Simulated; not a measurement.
**Minibands of AlN/GaN superlattices**

How do the layer thicknesses change the gap of AlN/GaN? The crystals are AlN zinc blende(001) and GaN zinc blende(001), on a common net of side 3.111 Å (+0.0 % and -3.3 % against typed lattice constants near PBE's). Layer spacings come from each crystal relaxed along the normal on that net, and the joins take bond lengths estimated from both crystals. The stacks are then relaxed. The first steps treat the bulk crystals alone. LDA has lattice constants of its own, so the true strain differs.

Calculated with an electronic-structure code; LDA DFT, plane waves, PAW files, in the first sound run; inputs show where later runs differ.

## (1) Starting point

The structure is cubic, space group F-43m (No. 216). Conventional cell: a = 4.400 Å, b = 4.400 Å, c = 4.400 Å, α = 90.00°, β = 90.00°, γ = 90.00°. Al has 4 N at 1.91 Å nearest. N has 4 Al at 1.91 Å nearest. Farther neighbours and most contacts between anions are not listed.

Structure file:

```cif
data_structure
_symmetry_space_group_name_H-M 'P 1'
_symmetry_Int_Tables_number 1
_cell_length_a 3.1110
_cell_length_b 3.1110
_cell_length_c 4.4003
_cell_angle_alpha 90.000
_cell_angle_beta 90.000
_cell_angle_gamma 90.000
_cell_volume 42.59
loop_
_atom_site_label
_atom_site_type_symbol
_atom_site_fract_x
_atom_site_fract_y
_atom_site_fract_z
_atom_site_occupancy
Al1 Al 0.00000 0.00000 0.00000 1
N2 N 0.50000 0.00000 0.25000 1
Al3 Al 0.50000 0.50000 0.50000 1
N4 N 0.00000 0.50000 0.75000 1
```

## (2) Relaxing along the normal, strain -0.0001, crystal AlN zinc blende(001)

The crystal is held to the common net and relaxed along the normal.

The input, input.yaml:

```yaml
crystal:
  lattice:
    - [3.111, 0.0, 0.0]
    - [0.0, 3.111, 0.0]
    - [0.0, 0.0, 4.4002671252]
  atoms:
    - { symbol: Al, position: [0.0, 0.0, 0.0] }
    - { symbol: "N", position: [0.5, 0.0, 0.25] }
    - { symbol: Al, position: [0.5, 0.5, 0.5] }
    - { symbol: "N", position: [0.0, 0.5, 0.75] }
kpoints:
  mp_grid: { grid: [8, 8, 6] }
scf:
  occupations: { method: fixed }
  max_iter: 120
hamiltonian:
  xc: lda
output: {}
relax:
  f_tol: 0.01
  max_steps: 40
  cell: { fix: [a, b, angles] }
```

Run with:

```console
dft run input.yaml --threads 4 --pin off --max-ram 10240MiB --backend cpu --events-out ev --progress --plain --runs-dir out
```

Numbers of over 12 decimals in the logs are rounded to 6 here.

Log:

```text
Engine: dft, x86_64-unknown-linux-gnu
Pseudopotentials: kind: paw
Pseudopotential: Al, paw, valence charge 3, recommended cutoff 420 eV (normal), Al.paw
Pseudopotential: N, paw, valence charge 5, recommended cutoff 420 eV (normal), N.paw
Functional definition: SPW92
  exchange = slater_x
  correlation = pw_c
Crystal: 4 atoms, lattice volume = 42.587 Å³
Basis set: ecut = 420 eV, 855 PW (Γ)
Bands: 12, of which v1, the nominal top of the filled ones, is band 8 counted from 1 (7 counted from 0)
Symmetry: 16 space group operations
Space group: I-4m2 (ITA 119), of the structure as read, at distance tolerance 3.5e-5 Å
k-points: 60 of 384 (time reversal used)
Non-local potential: Al, projectors of the file, l = 0: 2, l = 1: 2, l = 2: 1
Non-local potential: N, projectors of the file, l = 0: 2, l = 1: 2, l = 2: 1
PAW form: soft (Blöchl's): semilocal exchange-correlation on the pseudo side does not see the compensation charge
PAW frozen core: Al, regenerated for the run's functional, and the local potential with it (the file was generated under x = pbe(κ = 0.804, μ = 0.219515), c = pbe(β = 0.066725))
PAW frozen core: N, regenerated for the run's functional, and the local potential with it (the file was generated under x = pbe(κ = 0.804, μ = 0.219515), c = pbe(β = 0.066725))
PAW one-centre angular grid: Al, 110 points (default); XC on 64 Gauss nodes
PAW one-centre angular grid: N, 110 points (default); XC on 64 Gauss nodes
Initial density: superposition of atomic densities (neutral atoms: chi_scale 0, normalization atom), corrected by the library's trained network
Initial wavefunctions: pseudopotential atomic-orbital guess
Functional: x = slater, c = lda
SCF iter   1: F=—  HF=-1779.594340 eV  |F-HF|=—  |Δ(HF+E_count)|=         —  Δρ=8.83e-3  dr2=3.84e-2  ethr=1.77e-3  ⟨swp⟩=4.9  Hψ=4021  notcnv=0  defer=87
preconditioner: auto → none  [insulator: Δε(μ)=3.096 eV  Ē_g=12.810 eV  n_scr=6 (ndim 8)  ℏωp=22.8 eV  f_vac=0.000  ε∞_Penn≈4.2]
SCF iter   2: F=—  HF=-1779.584875 eV  |F-HF|=—  |Δ(HF+E_count)|=   9.47e-3  Δρ=5.02e-3  dr2=6.29e-3  ethr=2.40e-4  ⟨swp⟩=2.5  Hψ=1647  notcnv=0  defer=120
SCF iter   3: F=—  HF=-1779.582888 eV  |F-HF|=—  |Δ(HF+E_count)|=   1.99e-3  Δρ=1.47e-3  dr2=3.63e-4  ethr=3.93e-5  ⟨swp⟩=2.0  Hψ=1215  notcnv=0  defer=116
SCF iter   4: F=—  HF=-1779.582722 eV  |F-HF|=—  |Δ(HF+E_count)|=   1.66e-4  Δρ=1.13e-4  dr2=2.18e-6  ethr=2.27e-6  ⟨swp⟩=2.5  Hψ=1215  notcnv=0  defer=118
SCF iter   5: F=—  HF=-1779.582721 eV  |F-HF|=—  |Δ(HF+E_count)|=   1.54e-6  Δρ=6.70e-6  dr2=1.08e-8  ethr=1.36e-8  ⟨swp⟩=2.1  Hψ=1130  notcnv=0  defer=5
SCF iter   6: F=-1779.582721 eV  HF=-1779.582721 eV  |F-HF|=9.09e-12  |Δ(HF+E_count)|=   1.14e-9  Δρ=4.14e-7  dr2=3.00e-11  ethr=6.75e-11  ⟨swp⟩=1.4  Hψ=2166  notcnv=0
SCF 1 converged in 6 iterations: F = -1779.582721 eV  dr2 = 3.00e-11
  greatest PAW one-centre occupation: 0.780 electrons in one spin orbital (limit 2), on the N atom at site 3 (counted from 0), in its partial waves of l = 0
relax step   1: F+E_penalty+E_count = -1779.58272074 eV  Δ(F+E_penalty+E_count) = +0.000e0 eV  max|allowed force component| = 2.049e-16 eV/Å  Δτ_max = 0.0000 Å  P = -7.686 GPa  Ω = 42.587 Å³  fix = [a, b, alpha, beta, gamma]  reactions: a -7.677, b -7.677 GPa  (6 SCF iters, dr2 threshold 1.00e-7 eV, accepted)
Crystal: 4 atoms, lattice volume = 41.956 Å³
Basis set: ecut = 420 eV, 815 PW (Γ)
Initial density: handed on by an earlier stage of this run
Initial wavefunctions: those handed on with the density
iter 1 solved again at ethr=3.77e-5 eV; its pass at ethr=3.10e-3 eV (dr2=6.04e-3 eV) is discarded
SCF iter   1: F=—  HF=-1779.609303 eV  |F-HF|=—  |Δ(HF+E_count)|=         —  Δρ=3.64e-3  dr2=6.24e-3  ethr=3.77e-5  ⟨swp⟩=1.0  Hψ=4352  notcnv=0  defer=113
preconditioner: auto → none  [insulator: Δε(μ)=3.216 eV  Ē_g=13.023 eV  n_scr=6 (ndim 8)  ℏωp=22.9 eV  f_vac=0.000  ε∞_Penn≈4.1]
SCF iter   2: F=—  HF=-1779.607724 eV  |F-HF|=—  |Δ(HF+E_count)|=   1.58e-3  Δρ=1.82e-3  dr2=1.03e-3  ethr=3.77e-5  ⟨swp⟩=2.0  Hψ=1272  notcnv=0  defer=118
SCF iter   3: F=—  HF=-1779.607413 eV  |F-HF|=—  |Δ(HF+E_count)|=   3.12e-4  Δρ=4.43e-4  dr2=6.57e-5  ethr=6.42e-6  ⟨swp⟩=2.1  Hψ=1207  notcnv=0  defer=109
SCF iter   4: F=—  HF=-1779.607389 eV  |F-HF|=—  |Δ(HF+E_count)|=   2.36e-5  Δρ=4.30e-5  dr2=3.81e-7  ethr=2.50e-9  ⟨swp⟩=3.0  Hψ=3013  notcnv=0
SCF iter   5: F=-1779.607389 eV  HF=-1779.607389 eV  |F-HF|=7.76e-10  |Δ(HF+E_count)|=   7.16e-9  Δρ=2.58e-6  dr2=1.70e-9  ethr=2.38e-9  ⟨swp⟩=2.0  Hψ=2160  notcnv=0
SCF 2 converged in 5 iterations: F = -1779.607389 eV  dr2 = 1.70e-9
relax step   2: F+E_penalty+E_count = -1779.60738906 eV  Δ(F+E_penalty+E_count) = -2.467e-2 eV  max|allowed force component| = 1.112e-16 eV/Å  Δτ_max = 0.0000 Å  P = -4.846 GPa  Ω = 41.956 Å³  energy of the carried Pulay correction = +2.591e-3 eV  fix = [a, b, alpha, beta, gamma]  reactions: a -5.519, b -5.519 GPa  (5 SCF iters, dr2 threshold 4.00e-7 eV, accepted)
Crystal: 4 atoms, lattice volume = 41.431 Å³
iter 1 solved again at ethr=2.66e-5 eV; its pass at ethr=3.10e-3 eV (dr2=4.26e-3 eV) is discarded
SCF iter   1: F=—  HF=-1779.616660 eV  |F-HF|=—  |Δ(HF+E_count)|=         —  Δρ=3.08e-3  dr2=4.41e-3  ethr=2.66e-5  ⟨swp⟩=1.1  Hψ=4179  notcnv=0  defer=59
automatic band count: iteration 1 solves 11 bands in place of 12: the levels show a gap, and the empty bands left out lie too high to hold charge; the band table lists the bands solved (type scf.n_extra_bands for more)
preconditioner: auto → none  [insulator: Δε(μ)=3.144 eV  Ē_g=12.434 eV  n_scr=6 (ndim 8)  ℏωp=23.1 eV  f_vac=0.000  ε∞_Penn≈4.4]
SCF iter   2: F=—  HF=-1779.615533 eV  |F-HF|=—  |Δ(HF+E_count)|=   1.13e-3  Δρ=1.52e-3  dr2=7.00e-4  ethr=2.66e-5  ⟨swp⟩=2.0  Hψ=1233  notcnv=0  defer=57
SCF iter   3: F=—  HF=-1779.615320 eV  |F-HF|=—  |Δ(HF+E_count)|=   2.13e-4  Δρ=3.74e-4  dr2=4.55e-5  ethr=4.37e-6  ⟨swp⟩=2.0  Hψ=1145  notcnv=0  defer=51
SCF iter   4: F=—  HF=-1779.615303 eV  |F-HF|=—  |Δ(HF+E_count)|=   1.67e-5  Δρ=3.65e-5  dr2=2.67e-7  ethr=2.50e-9  ⟨swp⟩=3.0  Hψ=2851  notcnv=0
SCF iter   5: F=-1779.615303 eV  HF=-1779.615303 eV  |F-HF|=3.62e-10  |Δ(HF+E_count)|=   5.69e-9  Δρ=1.97e-6  dr2=8.46e-10  ethr=1.67e-9  ⟨swp⟩=2.0  Hψ=2040  notcnv=0
SCF 3 converged in 5 iterations: F = -1779.615303 eV  dr2 = 8.46e-10
  greatest PAW one-centre occupation: 0.781 electrons in one spin orbital (limit 2), on the N atom at site 3 (counted from 0), in its partial waves of l = 0
relax step   3: F+E_penalty+E_count = -1779.61530287 eV  Δ(F+E_penalty+E_count) = -7.914e-3 eV  max|allowed force component| = 1.056e-16 eV/Å  Δτ_max = 0.0000 Å  P = -2.357 GPa  Ω = 41.431 Å³  energy of the carried Pulay correction = +4.777e-3 eV  fix = [a, b, alpha, beta, gamma]  reactions: a -3.540, b -3.540 GPa  (5 SCF iters, dr2 threshold 4.00e-7 eV, accepted)
[...]
relax step   4: F+E_penalty+E_count = -1779.61151644 eV  Δ(F+E_penalty+E_count) = +3.786e-3 eV  max|allowed force component| = 1.082e-16 eV/Å  Δτ_max = 0.0000 Å  P = -2.517 GPa  Ω = 41.431 Å³  fix = [a, b, alpha, beta, gamma]  reactions: a -3.647, b -3.647 GPa  stress off target by 2.55e-1 GPa on what of the cell is left free  SCF on the basis re-selected at this cell (its energy is not comparable with the rows above)  (5 SCF iters)
[...]
relax step   5: F+E_penalty+E_count = -1779.61170605 eV  Δ(F+E_penalty+E_count) = -1.896e-4 eV  max|allowed force component| = 1.206e-16 eV/Å  Δτ_max = 0.0000 Å  P = -2.332 GPa  Ω = 41.392 Å³  energy of the carried Pulay correction = +1.593e-4 eV  fix = [a, b, alpha, beta, gamma]  reactions: a -3.499, b -3.499 GPa  (4 SCF iters, dr2 threshold 1.63e-7 eV, accepted)
iter 1 solved again at ethr=3.92e-9 eV; its pass at ethr=3.10e-3 eV (dr2=6.27e-7 eV) is discarded
SCF iter   1: F=—  HF=-1779.611571 eV  |F-HF|=—  |Δ(HF+E_count)|=         —  Δρ=7.86e-6  dr2=4.63e-9  ethr=3.92e-9  ⟨swp⟩=3.1  Hψ=6163  notcnv=0  defer=120
preconditioner: auto → none  [insulator: Δε(μ)=3.089 eV  Ē_g=13.096 eV  n_scr=6 (ndim 8)  ℏωp=23.1 eV  f_vac=0.000  ε∞_Penn≈4.1]
SCF iter   2: F=—  HF=-1779.611571 eV  |F-HF|=—  |Δ(HF+E_count)|=  7.49e-10  Δρ=3.69e-6  dr2=1.23e-9  ethr=2.90e-11  ⟨swp⟩=2.4  Hψ=1136  notcnv=0  defer=120
SCF iter   3: F=—  HF=-1779.611571 eV  |F-HF|=—  |Δ(HF+E_count)|=  6.59e-10  Δρ=1.48e-6  dr2=5.06e-10  ethr=7.69e-12  ⟨swp⟩=2.1  Hψ=1094  notcnv=0  defer=120
SCF iter   4: F=-1779.611571 eV  HF=-1779.611571 eV  |F-HF|=4.55e-13  |Δ(HF+E_count)|=  1.00e-10  Δρ=1.18e-7  dr2=1.56e-12  ethr=1.00e-12  ⟨swp⟩=2.9  Hψ=2694  notcnv=0
SCF 6 converged in 4 iterations: F = -1779.611571 eV  dr2 = 1.56e-12
relax step   6: F+E_penalty+E_count = -1779.61157118 eV  Δ(F+E_penalty+E_count) = +1.349e-4 eV  max|allowed force component| = 1.188e-16 eV/Å  Δτ_max = 0.0000 Å  P = -2.335 GPa  Ω = 41.392 Å³  fix = [a, b, alpha, beta, gamma]  reactions: a -3.499, b -3.499 GPa  stress off target by 5.96e-3 GPa on what of the cell is left free  SCF on the basis re-selected at this cell (its energy is not comparable with the rows above)  (4 SCF iters)
basis re-selected at this cell: Δ(F+E_penalty+E_count) = +1.349e-4 eV, ΔP = -0.003 GPa vs the last step (what re-selecting the basis moved, of the pressure what is left beyond the Pulay correction that the steps carried, after the strain that the cell walked since its last selection, with what the two solves' SCF thresholds leave and, on support functions, any second-order correction that the steps lacked; it is no m [...]
SCF converged after 4 iterations
Free energy (F): -1779.611571 eV
Harris-Foulkes:  -1779.611571 eV  (|F-HF|=4.55e-13)
Internal energy: -1779.611571 eV  (E = F + TS)
E sigma→0 (E₀):  -1779.611571 eV
Fermi energy:    6.823893 eV
--- Per-component energies (eV) ---
  E_band       = 27.632532
  E_kinetic    = 318.094543
  E_local      = -445.486985  (includes V_loc(G=0)·N_el)
  E_nonlocal   = 115.134724
  E_hartree    = 152.217820
  E_xc         = -201.209518
  E_vxc        = -215.183198  (∫ρ·V_xc dr)
  E_paw        = -1124.042639  (= ΣΔE_a)
  E_vpaw       = -49.362380  (= ΣTr[D̂ρ^β])
  E_aug_tail   = 0.000181  (compensation charges beyond the density's cutoff)
  E_ewald      = -594.591218
  E_core_change = 0.271521  (= ΣΔE_core)
  E_smearing   = -0.000000  (= −TS)
  E_closure    = -0.000000  (closes the sum)
  Σ components = -1779.611571   (vs F -1779.611571, Δ=0.00e0)
--- Forces (eV/Å), atoms counted from 1 ---
  atom   1  Al     0.00000000    -0.00000000    -0.00000000
  atom   2  N     -0.00000000     0.00000000    -0.00000000
  atom   3  Al     0.00000000    -0.00000000     0.00000000
  atom   4  N     -0.00000000     0.00000000     0.00000000
  max |Σ_I F_I| component: 2.32e-16 eV/Å
--- Stress (GPa, compression-positive) ---
       -3.499435       0.000000       0.000000
        0.000000      -3.499435       0.000000
        0.000000       0.000000      -0.005957
  P = ⅓ Tr σ = -2.3349 GPa (-23.349 kbar)
--- Relaxed structure (4 steps of the walk, 4 accepted, 2 SCFs on fresh bases) ---
  F+E_penalty+E_count = -1779.61157118 eV   max|allowed force component| = 1.188e-16 eV/Å   (the final SCF, on the basis selected at the relaxed cell)
  cell:  # Å, volume = 41.3923 Å³
    - [3.111, 0, 0]
    - [0, 3.111, 0]
    - [0, 0, 4.276806]
  atoms:
    - { symbol: Al, position: [0, 0, 0] }
    - { symbol: N, position: [0.5, 0, 0.25] }
    - { symbol: Al, position: [0.5, 0.5, 0.5] }
    - { symbol: N, position: [0, 0.5, 0.750000] }
```

Wall time 3.6 s (4 threads of Intel Xeon Platinum 8488C (Sapphire Rapids), shared host); peak memory 0.41 GiB.

Relaxation path:

| step | energy less that of the first step (eV) | largest force component (eV/Å) | pressure (GPa) | volume (Å³) |
| --- | --- | --- | --- | --- |
| 1 | 0.0000 | 0.0000 | -7.69 | 42.59 |
| 2 | -0.0247 | 0.0000 | -4.85 | 41.96 |
| 3 | -0.0326 | 0.0000 | -2.36 | 41.43 |
| 4* | -0.0288 | 0.0000 | -2.52 | 41.43 |
| 5 | -0.0290 | 0.0000 | -2.33 | 41.39 |
| 6* | -0.0288 | 0.0000 | -2.33 | 41.39 |

Relaxation steps marked * repeat the geometry before them on a plane-wave basis chosen anew for their cell, so energy and pressure can jump there.

The run keeps the 16 symmetry operations that it works with, so distortions that break them were not tested.

| cell as run | before | after | change |
| --- | --- | --- | --- |
| a (Å) | 3.111 | 3.111 | +0.0 % |
| b (Å) | 3.111 | 3.111 | +0.0 % |
| c (Å) | 4.400 | 4.277 | -2.8 % |
| volume (Å³/atom) | 10.65 | 10.35 | -2.8 % |

Final coordinates:

```xyz
4
Lattice="3.1110 0.0000 0.0000 0.0000 3.1110 0.0000 0.0000 0.0000 4.2768" Properties=species:S:1:pos:R:3 pbc="T T T"
Al    0.0000    0.0000    0.0000
N     1.5555    0.0000    1.0692
Al    1.5555    1.5555    2.1384
N     0.0000    1.5555    3.2076
```

This step gave:

```
free energy  : -1779.6116 eV
Fermi energy : 6.824 eV
pressure     : -2.335 GPa
```

The cell shrank by 2.8 % in volume.

## (3) Band edges, strain -0.0001, crystal AlN zinc blende(001)

The band edges of this cell are searched, off the mesh as well.

Edit input.yaml of step 2 so:

```diff
@@ -4,3 +4,3 @@
     - [0.0, 3.111, 0.0]
-    - [0.0, 0.0, 4.4002671252]
+    - [0.0, 0.0, 4.2768059952]
   atoms:
@@ -12,2 +12,3 @@
   mp_grid: { grid: [8, 8, 6] }
+  band_path: { path: [VBM, CBM], npoints: 24 }
 scf:
@@ -17,6 +18,7 @@
   xc: lda
-output: {}
-relax:
-  f_tol: 0.01
-  max_steps: 40
-  cell: { fix: [a, b, angles] }
+output:
+  eigenvalues: true
+checkpoint:
+  write: AlN.run
+  compress: false
+  write_wavefunctions: false
```

Log:

```text
[...]
Crystal: 4 atoms, lattice volume = 41.392 Å³
Basis set: ecut = 420 eV, 807 PW (Γ)
Bands: 12, of which v1, the nominal top of the filled ones, is band 8 counted from 1 (7 counted from 0)
Symmetry: 16 space group operations
[...]
k-points: 60 of 384 (time reversal used)
[...]
SCF iter   1: F=—  HF=-1779.623126 eV  |F-HF|=—  |Δ(HF+E_count)|=         —  Δρ=8.93e-3  dr2=3.76e-2  ethr=1.77e-3  ⟨swp⟩=4.9  Hψ=4014  notcnv=0  defer=101
[...]
SCF iter   6: F=-1779.611571 eV  HF=-1779.611571 eV  |F-HF|=8.19e-12  |Δ(HF+E_count)|=   1.19e-9  Δρ=3.93e-7  dr2=2.79e-11  ethr=6.15e-11  ⟨swp⟩=2.9  Hψ=3490  notcnv=0
SCF 1 converged in 6 iterations: F = -1779.611571 eV  dr2 = 2.79e-11
[...]
NSCF: frozen V_eff on 40 k-points
[...]
SCF converged after 6 iterations
Free energy (F): -1779.611571 eV
[...]
Internal energy: -1779.611571 eV  (E = F + TS)
E sigma→0 (E₀):  -1779.611571 eV
Fermi energy:    6.823894 eV
[...]
--- Band table (eV; the first three rows and the last of 60) ---
  k-point 0: bands = [... 4 lower, 4.8007, 6.7122, 6.7122, 6.8239, 9.9132, 11.0334, 14.9162, 19.1527]
  k-point 1: bands = [... 4 lower, 4.9058, 6.2317, 6.5548, 6.5548, 10.3627, 11.6767, 15.1202, 18.6784]
  k-point 2: bands = [... 4 lower, 5.2078, 5.2078, 6.1518, 6.1518, 11.5459, 12.7399, 15.7218, 17.6729]
  k-point 59: bands = [... 4 lower, 3.2343, 3.2343, 3.9977, 3.9977, 12.9259, 12.9259, 18.0536, 18.0536]
```

Run time: 1.5 s. Hardware: 4 threads; peak memory 0.38 GiB; 5.1 s of CPU time.

The column dr2 measures how far the density is from self-consistency, as an energy; F and HF (Harris–Foulkes) agree once it is small.

Numbers from this step:

* gap on the k-mesh: 3.089 eV
* gap on path: 3.089 eV, by band count; negative where bands overlap
* edge places on path: 0, 0 1/A along the path

Levels at VBM (eV): -4.86, -2.02, -2.02, -0.11, -0.11, 0.00, 3.09, 4.21.

The searched edges give 3.09 eV, as on the mesh.

(Part 1 of 5 ends here.)

[Logs are printed without paths, hosts, clocks, repeated set-up lines and the standing remarks that a program may print on its own settings, such as how far it seeks lower states.]

[Hosts, paths, dates, database ids (printed as entryN), source tags and the programs' standing remarks are cut or masked in the printed files.]
